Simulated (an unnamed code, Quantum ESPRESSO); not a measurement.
# Mode couplings of CdRe in the Bh ordering in a second program

Wanted: phonons, linewidths and couplings of CdRe in the Bh ordering from a second program. The first relaxation steps of the session are not shown, so no cell shown is the starting entry, unless a step says so.

Method: DFT PBE, scalar-relativistic, plane waves, PAW, in the first sound run; inputs show where later runs differ, in the unnamed code and Quantum ESPRESSO 7.5.

The structure was built from a prototype and need not be the compound's stable phase.

## (1) The cell after earlier relaxation steps

The structure is hexagonal, space group P-6m2 (No. 187). The conventional cell has a = 2.831 Å, b = 2.831 Å, c = 4.912 Å, α = 90.00°, β = 90.00°, γ = 120.00°. Cd has 6 Cd at 2.83 Å and 6 Re at 2.95 Å nearest. Re has 6 Re at 2.83 Å and 6 Cd at 2.95 Å nearest. Farther neighbours are not listed.

## (2) Relaxing tightly for phonons

Residual forces and stress shift phonon frequencies, so the cell is relaxed again, with tight thresholds and the mesh and smearing of this input. Earlier relaxation steps are not shown.

input.yaml reads:

```yaml
crystal:
  lattice:
    - [2.8313933599, 0.0, 0.0]
    - [-1.4156966799, 2.4520585778, 0.0]
    - [0.0, 0.0, 4.9118926903]
  atoms:
    - { symbol: Cd, position: [0.3333333333, 0.6666666667, 0.25] }
    - { symbol: Re, position: [0.6666666667, 0.3333333333, 0.75] }
kpoints:
  mp_grid: { grid: [12, 12, 6] }
hamiltonian:
  xc: pbe
scf:
  occupations: { method: methfessel_paxton, width: 0.2 }
output:
  forces: true
  stress: true
  eigenvalues: true
relax:
  adjacent_minimum: "off"
  f_tol: 0.001
  max_steps: 60
  cell: { stress_tol: 0.01 }
```

Launch:

```
dft run input.yaml --threads 4 --pin off --max-ram 8192MiB --backend cpu --events-out ev --progress --plain --runs-dir out
```

Numbers of over 12 decimals in the logs are rounded to 6 here.

Log:

```text
[the first part of the log is left out]
  E_hartree    = 1599.655951
  E_xc         = -580.103102
  E_vxc        = -525.135225  (∫ρ·V_xc dr)
  E_paw        = -12740.151685  (= ΣΔE_a)
  E_vpaw       = -679.642965  (= ΣTr[D̂ρ^β])
  E_aug_tail   = -0.000062  (compensation charges beyond the density's cutoff)
  E_ewald      = -4979.810230
  E_smearing   = 0.004000  (= −TS)
  E_closure    = -0.000000  (closes the sum)
  Σ components = -19121.209228   (vs F -19121.209228, Δ=0.00e0)
--- Forces (eV/Å), atoms counted from 1 ---
  atom   1  Cd     0.00000000     0.00000000    -0.00000000
  atom   2  Re    -0.00000000    -0.00000000     0.00000000
  max |Σ_I F_I| component: 9.25e-18 eV/Å
--- Stress (GPa, compression-positive) ---
        0.008439       0.000000      -0.000000
        0.000000       0.008439      -0.000000
        0.000000      -0.000000       0.006335
  P = ⅓ Tr σ = 0.0077 GPa (0.077 kbar)
--- Band table (eV; the first three rows and the last of 76) ---
  k-point 0: bands = ["-83.2094", "-60.2243", "-44.2503", "-44.2503", "-44.1870", "-22.2493", "-21.6472", "-21.6472", "9.6241", "10.2045", "10.4641", "10.4641", "11.3814", "11.3814", "15.0077", "17.7811", "18.7779", "18.7779", "21.2664", "21.2664", "23.2229", "33.4648"]
  k-point 1: bands = ["-83.2094", "-60.2243", "-44.2503", "-44.2503", "-44.1870", "-22.2501", "-21.6473", "-21.6473", "9.6530", "10.4282", "10.4615", "10.4615", "11.3813", "11.3813", "14.6271", "17.3127", "18.7943", "18.7943", "21.2622", "21.2622", "24.3130", "32.9171"]
  k-point 2: bands = ["-83.2094", "-60.2244", "-44.2503", "-44.2503", "-44.1868", "-22.2516", "-21.6473", "-21.6473", "9.6909", "10.4565", "10.4565", "11.1189", "11.3812", "11.3812", "13.5358", "16.8084", "18.8285", "18.8285", "21.2520", "21.2520", "26.5429", "32.0443"]
  k-point 75: bands = ["-83.1991", "-60.1663", "-44.3210", "-44.3207", "-44.1740", "-22.1416", "-22.1263", "-22.1243", "10.3826", "10.5531", "10.6307", "10.6578", "11.0028", "17.1281", "17.1842", "17.5938", "18.1105", "19.8074", "21.6216", "24.3491", "25.3844", "25.9904"]
--- Relaxed structure (4 steps of the walk, 3 accepted, 1 SCFs on fresh bases) ---
  F+E_penalty+E_count = -19121.20922825 eV   max|allowed force component| = 3.238e-17 eV/Å   (the final SCF, on the basis selected at the relaxed cell)
  cell:  # Å, volume = 34.0948 Å³
    - [2.831523, -2.8868790230712643e-11, 0]
    - [-1.415762, 2.452171, 0]
    - [0, 0, 4.910403]
  atoms:
    - { symbol: Cd, position: [0.333333, 0.666667, 0.25] }
    - { symbol: Re, position: [0.666667, 0.333333, 0.75] }
```

Wall time 5.4 s (4 threads of Arm Neoverse V2, shared host); peak memory 0.39 GiB; 20 s of CPU time.

Little changed from the start: no atom moved by 0.005 Å and no cell edge by 0.1 %.

This step gave:

| Quantity | Value |
| --- | --- |
| pressure | 0.007738 GPa |
| volume per atom | 17.05 Å³ |
| metallic on mesh | yes |
| gap on the k-mesh | 0 eV |

The largest force is now zero by symmetry and the largest stress component 0.0084 GPa.

## (3) Ground state with pw.x

ph.x needs a tightly converged ground state on the same k mesh; the cell is that of the step before.

This step: DFT PBE, scalar-relativistic, plane waves, GBRV ultrasoft pseudopotentials (Quantum ESPRESSO 7.5).

pw.in reads:

```
&CONTROL
  calculation = 'scf'
  prefix      = 'x'
  outdir      = './tmp'
  pseudo_dir  = './pseudo'
  tprnfor     = .true.
  tstress     = .true.
/
&SYSTEM
  ibrav       = 4
  celldm(1)   = 5.35080391
  celldm(3)   = 1.7341911
  nat         = 2
  ntyp        = 2
  ecutwfc     = 45.0
  ecutrho     = 360.0
  occupations = 'smearing'
  smearing    = 'mp'
  degauss     = 0.01469973
  nbnd        = 23
/
&ELECTRONS
  conv_thr    = 1.0d-11
  mixing_beta = 0.5
/
ATOMIC_SPECIES
 Cd    112.4140  Cd.upf
 Re    186.2070  Re.upf
ATOMIC_POSITIONS crystal
 Cd     0.333333333   0.666666667   0.250000000
 Re     0.666666667   0.333333333   0.750000000
K_POINTS automatic
 8 8 4 0 0 0
```

Launch:

```
OMP_NUM_THREADS=1 mpirun -n 4 pw.x -nk 4 -in pw.in > pw.x.log
```

Log:

```text
Program PWSCF v.7.5

     This program is part of the open-source Quantum ESPRESSO suite
     for quantum simulation of materials; please cite
         "P. Giannozzi et al., J. Phys.:Condens. Matter 21 395502 (2009);
         "P. Giannozzi et al., J. Phys.:Condens. Matter 29 465901 (2017);
         "P. Giannozzi et al., J. Chem. Phys. 152 154105 (2020);
     in publications or presentations arising from this work. More details at

     G-vector sticks info
     --------------------
     sticks:   dense  smooth     PW     G-vecs:    dense   smooth      PW
     Sum         703     361    109                26475     9411    1631

     Using Slab Decomposition

     bravais-lattice index     =            4
     lattice parameter (alat)  =       5.3508  a.u.
     unit-cell volume          =     230.0831 (a.u.)^3
     number of atoms/cell      =            2
     number of atomic types    =            2
     number of electrons       =        27.00
     number of Kohn-Sham states=           23
     kinetic-energy cutoff     =      45.0000  Ry
     charge density cutoff     =     360.0000  Ry
     scf convergence threshold =      1.0E-11
     mixing beta               =       0.5000
     number of iterations used =            8  plain     mixing
     Exchange-correlation= SLA  PW   PBE  PBE
                           (   1   4   3   4   0   0   0)

     celldm(1)=   5.350804  celldm(2)=   0.000000  celldm(3)=   1.734191
     celldm(4)=   0.000000  celldm(5)=   0.000000  celldm(6)=   0.000000

     crystal axes: (cart. coord. in units of alat)
               a(1) = (   1.000000   0.000000   0.000000 )
               a(2) = (  -0.500000   0.866025   0.000000 )
               a(3) = (   0.000000   0.000000   1.734191 )

     reciprocal axes: (cart. coord. in units 2 pi/alat)
               b(1) = (  1.000000  0.577350 -0.000000 )
               b(2) = (  0.000000  1.154701  0.000000 )
               b(3) = (  0.000000 -0.000000  0.576638 )

     PseudoPot. # 1 for Cd read from file:
     ./pseudo/Cd.upf
     Pseudo is Ultrasoft + core correction, Zval = 12.0
     Using radial grid of  889 points,  6 beta functions with:
                l(1) =   0
                l(2) =   0
                l(3) =   1
                l(4) =   1
                l(5) =   2
                l(6) =   2
     Q(r) pseudized with  6 coefficients,  rinner =    1.000   1.000   1.000
                                                       1.000   1.000

     PseudoPot. # 2 for Re read from file:
     ./pseudo/Re.upf
     Pseudo is Ultrasoft + core correction, Zval = 15.0
     Using radial grid of  981 points,  8 beta functions with:
                l(1) =   0
                l(2) =   0
                l(3) =   1
                l(4) =   1
                l(5) =   2
                l(6) =   2
                l(7) =   3
                l(8) =   3
     Q(r) pseudized with  8 coefficients,  rinner =    1.150   1.150   1.150
                                                       1.150   1.150   1.150
                                                       1.150

     atomic species   valence    mass     pseudopotential
     Cd               12.00   112.41400     Cd( 1.00)
     Re               15.00   186.20700     Re( 1.00)

     12 Sym. Ops. (no inversion) found ( 6 have fractional translation)

   Cartesian axes

     site n.     atom                  positions (alat units)
         1        Cd     tau(   1) = (  -0.0000000   0.5773503   0.4335478  )
         2        Re     tau(   2) = (   0.5000000   0.2886751   1.3006433  )

     number of k points=    30  Methfessel-Paxton smearing, width (Ry)=  0.0147
                       cart. coord. in units 2pi/alat
        k(    1) = (   0.0000000   0.0000000   0.0000000), wk =   0.0078125
        k(    2) = (   0.0000000   0.0000000   0.1441594), wk =   0.0156250
        k(    3) = (   0.0000000   0.0000000  -0.2883189), wk =   0.0078125
        k(    4) = (   0.0000000   0.1443376   0.0000000), wk =   0.0468750
        k(    5) = (   0.0000000   0.1443376   0.1441594), wk =   0.0937500
        k(    6) = (   0.0000000   0.1443376  -0.2883189), wk =   0.0468750
        k(    7) = (   0.0000000   0.2886751   0.0000000), wk =   0.0468750
        k(    8) = (   0.0000000   0.2886751   0.1441594), wk =   0.0937500
        k(    9) = (   0.0000000   0.2886751  -0.2883189), wk =   0.0468750
        k(   10) = (   0.0000000   0.4330127   0.0000000), wk =   0.0468750
        k(   11) = (   0.0000000   0.4330127   0.1441594), wk =   0.0937500
        k(   12) = (   0.0000000   0.4330127  -0.2883189), wk =   0.0468750
        k(   13) = (   0.0000000  -0.5773503   0.0000000), wk =   0.0234375
        k(   14) = (   0.0000000  -0.5773503   0.1441594), wk =   0.0468750
        k(   15) = (   0.0000000  -0.5773503  -0.2883189), wk =   0.0234375
        k(   16) = (   0.1250000   0.2165064   0.0000000), wk =   0.0468750
[...]
k(   23) = (   0.1250000   0.5051815   0.1441594), wk =   0.1875000
        k(   24) = (   0.1250000   0.5051815  -0.2883189), wk =   0.0937500
        k(   25) = (   0.2500000   0.4330127   0.0000000), wk =   0.0468750
        k(   26) = (   0.2500000   0.4330127   0.1441594), wk =   0.0937500
        k(   27) = (   0.2500000   0.4330127  -0.2883189), wk =   0.0468750
        k(   28) = (   0.2500000   0.5773503   0.0000000), wk =   0.0468750
        k(   29) = (   0.2500000   0.5773503   0.1441594), wk =   0.0937500
        k(   30) = (   0.2500000   0.5773503  -0.2883189), wk =   0.0468750

     Dense  grid:    26475 G-vectors     FFT dimensions: (  36,  36,  60)

     Smooth grid:     9411 G-vectors     FFT dimensions: (  24,  24,  40)

     Initial potential from superposition of free atoms

     starting charge      25.9999, renormalised to      27.0000

     negative rho (up, down):  1.554E-01 0.000E+00
     Starting wfcs are   22 randomized atomic wfcs +    1 random wfcs

     Self-consistent Calculation

     iteration #  1     ecut=    45.00 Ry     beta= 0.50
     Davidson diagonalization with overlap
     ethr =  1.00E-02,  avg # of iterations =  5.3

     negative rho (up, down):  1.577E-01 0.000E+00

     total energy              =    -305.20086032 Ry
     estimated scf accuracy    <       0.38954093 Ry

     iteration #  2     ecut=    45.00 Ry     beta= 0.50
     Davidson diagonalization with overlap
     ethr =  1.44E-03,  avg # of iterations =  2.0

     negative rho (up, down):  1.566E-01 0.000E+00

     total energy              =    -305.28050670 Ry
[...]
Davidson diagonalization with overlap
     ethr =  1.93E-11,  avg # of iterations =  4.6

     negative rho (up, down):  1.560E-01 0.000E+00

     total energy              =    -305.28250980 Ry
     estimated scf accuracy    <          1.3E-10 Ry

     iteration # 10     ecut=    45.00 Ry     beta= 0.50
     Davidson diagonalization with overlap
     ethr =  4.64E-13,  avg # of iterations =  4.2

     negative rho (up, down):  1.560E-01 0.000E+00

     total energy              =    -305.28250980 Ry
     estimated scf accuracy    <          3.0E-11 Ry

     iteration # 11     ecut=    45.00 Ry     beta= 0.50
     Davidson diagonalization with overlap
     ethr =  1.09E-13,  avg # of iterations =  2.1

     negative rho (up, down):  1.560E-01 0.000E+00

     End of self-consistent calculation

          k = 0.0000 0.0000 0.0000 (  1159 PWs)   bands (ev):

   -62.0975 -24.0266 -23.4734 -23.4734   7.9107   8.4681   8.7622   8.7622
     9.6896   9.6896  13.2546  16.0318  17.0000  17.0000  19.5230  19.5230
    21.5188  31.7611  32.3498  34.2053  35.8770  35.8770  38.4675

          k = 0.0000 0.0000 0.1442 (  1172 PWs)   bands (ev):

   -62.0975 -24.0277 -23.4734 -23.4734   7.9693   8.7571   8.7571   8.9688
     9.6894   9.6894  12.3931  15.2685  17.0339  17.0339  19.5136  19.5136
    23.6782  30.8882  32.1079  34.0925  35.4014  35.4014  37.7342

          k = 0.0000 0.0000-0.2883 (  1184 PWs)   bands (ev):

   -62.0975 -24.0287 -23.4734 -23.4734   8.0038   8.7521   8.7521   9.6891
     9.6891  10.4080  10.5209  14.9232  17.0696  17.0696  19.5016  19.5016
    26.4426  29.4114  31.7604  32.9956  35.1168  35.1168  37.5558

          k = 0.0000 0.1443 0.0000 (  1182 PWs)   bands (ev):

   -62.0901 -24.0127 -23.5761 -23.4976   8.1801   8.6593   8.8721   8.9481
     9.4700   9.6476  13.7149  15.8084  16.5955  17.5001  19.3996  20.0222
    21.5335  31.3200  33.1024  33.1494  33.6662  35.2110  35.4194

          k = 0.0000 0.1443 0.1442 (  1172 PWs)   bands (ev):

   -62.0900 -24.0136 -23.5760 -23.4976   8.2040   8.6844   8.9431   9.1704
     9.6476   9.6522  12.8083  15.5028  16.6280  17.5327  19.2153  19.3612
    24.1043  31.0432  32.1989  33.1879  33.9846  34.3842  36.0037

          k = 0.0000 0.1443-0.2883 (  1178 PWs)   bands (ev):

   -62.0900 -24.0145 -23.5760 -23.4976   8.2243   8.6875   8.9383   9.3076
     9.6565  10.6937  11.2009  15.3259  16.6637  17.5683  18.9570  19.3190
    27.2340  29.3511  31.6879  32.7041  33.6894  34.4802  35.6150

          k = 0.0000 0.2887 0.0000 (  1184 PWs)   bands (ev):

   -62.0720 -23.9789 -23.8188 -23.5557   8.1581   8.8891   9.0018   9.4237
     9.5471  10.2274  14.5033  15.2497  16.4183  18.8884  19.1180  21.4044
    21.6105  27.0312  30.9502  32.1461  34.1914  34.5846  35.8600

          k = 0.0000 0.2887 0.1442 (  1176 PWs)   bands (ev):

   -62.0720 -23.9795 -23.8187 -23.5557   8.1713   8.8342   8.9800   9.4191
     9.5632  10.7136  13.6996  15.5613  16.5248  18.8835  19.0276  19.0428
    24.7021  27.7579  31.1709  31.6497  32.9673  34.6141  35.4321

          k = 0.0000 0.2887-0.2883 (  1170 PWs)   bands (ev):

[...]
27.2314  28.7883  29.4033  31.9621  32.8123  33.1367  35.3838

          k = 0.0000 0.4330 0.0000 (  1174 PWs)   bands (ev):

[...]
23.1572  23.6109  28.8333  30.2382  30.9398  32.9755  34.7672

          k = 0.0000 0.4330 0.1442 (  1169 PWs)   bands (ev):

[...]
23.2064  26.5544  28.7593  29.7080  31.4038  33.5200  35.2570

          k = 0.0000 0.4330-0.2883 (  1174 PWs)   bands (ev):

[...]
23.7127  27.0015  30.1797  30.3139  31.2143  33.2584  33.2884

          k = 0.0000-0.5774 0.0000 (  1172 PWs)   bands (ev):

[...]
24.0942  24.1423  27.5405  27.9076  29.3550  32.1198  35.3073

          k = 0.0000-0.5774 0.1442 (  1178 PWs)   bands (ev):

[...]
22.9233  25.3308  28.7785  28.8611  29.6249  32.6017  34.0624

          k = 0.0000-0.5774-0.2883 (  1184 PWs)   bands (ev):

[...]
21.9184  25.5773  29.7017  30.2639  30.5791  32.1016  33.7075

          k = 0.1250 0.2165 0.0000 (  1179 PWs)   bands (ev):

[...]
21.5998  29.2534  29.5031  33.1791  34.3753  35.4638  36.5032

          k = 0.1250 0.2165 0.1442 (  1179 PWs)   bands (ev):

[...]
k = 0.1250 0.2165-0.2883 (  1164 PWs)   bands (ev):

[...]
k = 0.1250 0.3608 0.0000 (  1172 PWs)   bands (ev):

[...]
k = 0.1250 0.3608 0.1442 (  1170 PWs)   bands (ev):

[...]
k = 0.1250 0.3608-0.2883 (  1170 PWs)   bands (ev):

[...]
k = 0.1250 0.5052 0.0000 (  1170 PWs)   bands (ev):

[...]
k = 0.1250 0.5052 0.1442 (  1177 PWs)   bands (ev):

[...]
23.5725  26.0764  26.7714  28.8429  30.5207  32.0487  34.7605

          k = 0.1250 0.5052-0.2883 (  1176 PWs)   bands (ev):

[...]
22.6871  25.7952  27.9627  29.8881  30.7363  31.2222  35.7405

          k = 0.2500 0.4330 0.0000 (  1170 PWs)   bands (ev):

[...]
23.9866  24.8515  24.9525  29.9993  30.8039  31.4556  33.4649

          k = 0.2500 0.4330 0.1442 (  1170 PWs)   bands (ev):

[...]
24.2115  24.2979  27.6940  28.4055  30.0534  32.8468  34.6595

          k = 0.2500 0.4330-0.2883 (  1172 PWs)   bands (ev):

   -62.0463 -24.0247 -23.9310 -23.7690   8.4806   8.5331   9.0451   9.1745
     9.5429  13.9915  15.1980  15.8891  16.8777  17.6906  18.3445  22.6811
    24.6642  25.1206  26.3078  28.5734  31.2394  32.1219  36.3603

          k = 0.2500 0.5774 0.0000 (  1156 PWs)   bands (ev):

   -62.0409 -24.0306 -23.9208 -23.8503   8.5055   8.6418   9.0068   9.2584
     9.3910  15.0813  15.2757  16.2053  16.4856  16.9472  20.5173  21.8240
    22.9543  26.4710  27.2132  28.0511  29.5407  30.9905  31.7423

          k = 0.2500 0.5774 0.1442 (  1175 PWs)   bands (ev):

   -62.0410 -24.0305 -23.9208 -23.8502   8.5094   8.6362   8.9854   9.2898
     9.3566  14.9582  15.2838  16.2033  16.7246  17.0087  20.8285  21.5414
    23.3534  24.8349  26.1149  28.5927  30.7860  31.3974  33.8143

          k = 0.2500 0.5774-0.2883 (  1174 PWs)   bands (ev):

   -62.0410 -24.0303 -23.9208 -23.8502   8.5514   8.5681   9.0089   9.2943
     9.3322  14.8776  15.2062  16.0389  16.7988  18.0475  19.3963  22.5614
    24.0385  24.5895  24.6446  27.2980  32.3975  33.1971  35.9195

     the Fermi energy is    18.1069 ev

!    total energy              =    -305.28250980 Ry
     estimated scf accuracy    <          4.7E-13 Ry
     smearing contrib. (-TS)   =       0.00000231 Ry
     internal energy E=F+TS    =    -305.28251211 Ry

     The total energy is F=E-TS. E is the sum of the following terms:
     one-electron contribution =     -36.04579676 Ry
     hartree contribution      =      39.91481772 Ry
     xc contribution           =     -91.91912630 Ry
     ewald contribution        =    -217.23240677 Ry

     convergence has been achieved in  11 iterations

     negative rho (up, down):  1.560E-01 0.000E+00

     Forces acting on atoms (cartesian axes, Ry/au):

     atom    1 type  1   force =     0.00000000    0.00000000    0.00000000
     atom    2 type  2   force =    -0.00000000   -0.00000000    0.00000000

     Total force =     0.000000     Total SCF correction =     0.000000

     Computing stress (Cartesian axis) and pressure

     negative rho (up, down):  1.560E-01 0.000E+00
          total   stress  (Ry/bohr**3)                   (kbar)     P=        7.76
   0.00001651  -0.00000000   0.00000000            2.43       -0.00        0.00
  -0.00000000   0.00001651   0.00000000           -0.00        2.43        0.00
   0.00000000   0.00000000   0.00012532            0.00        0.00       18.43

     Writing all to output data dir ./tmp/x.save/ :
     XML data file, charge density, pseudopotentials, collected wavefunctions

   JOB DONE.
```

Hardware: 4 MPI ranks.

Numbers from this step:

* pressure: 0.7763 GPa

With these potentials, mesh and smearing the cell is at 0.78 GPa.

(Part 1 of 4 ends here.)

[Logs are printed without paths, hosts, clocks, repeated set-up lines and the standing remarks that a program may print on its own settings, such as how far it seeks lower states.]

[Hosts, paths, dates, database ids (printed as entryN), source tags and the programs' standing remarks are cut or masked in the printed files.]
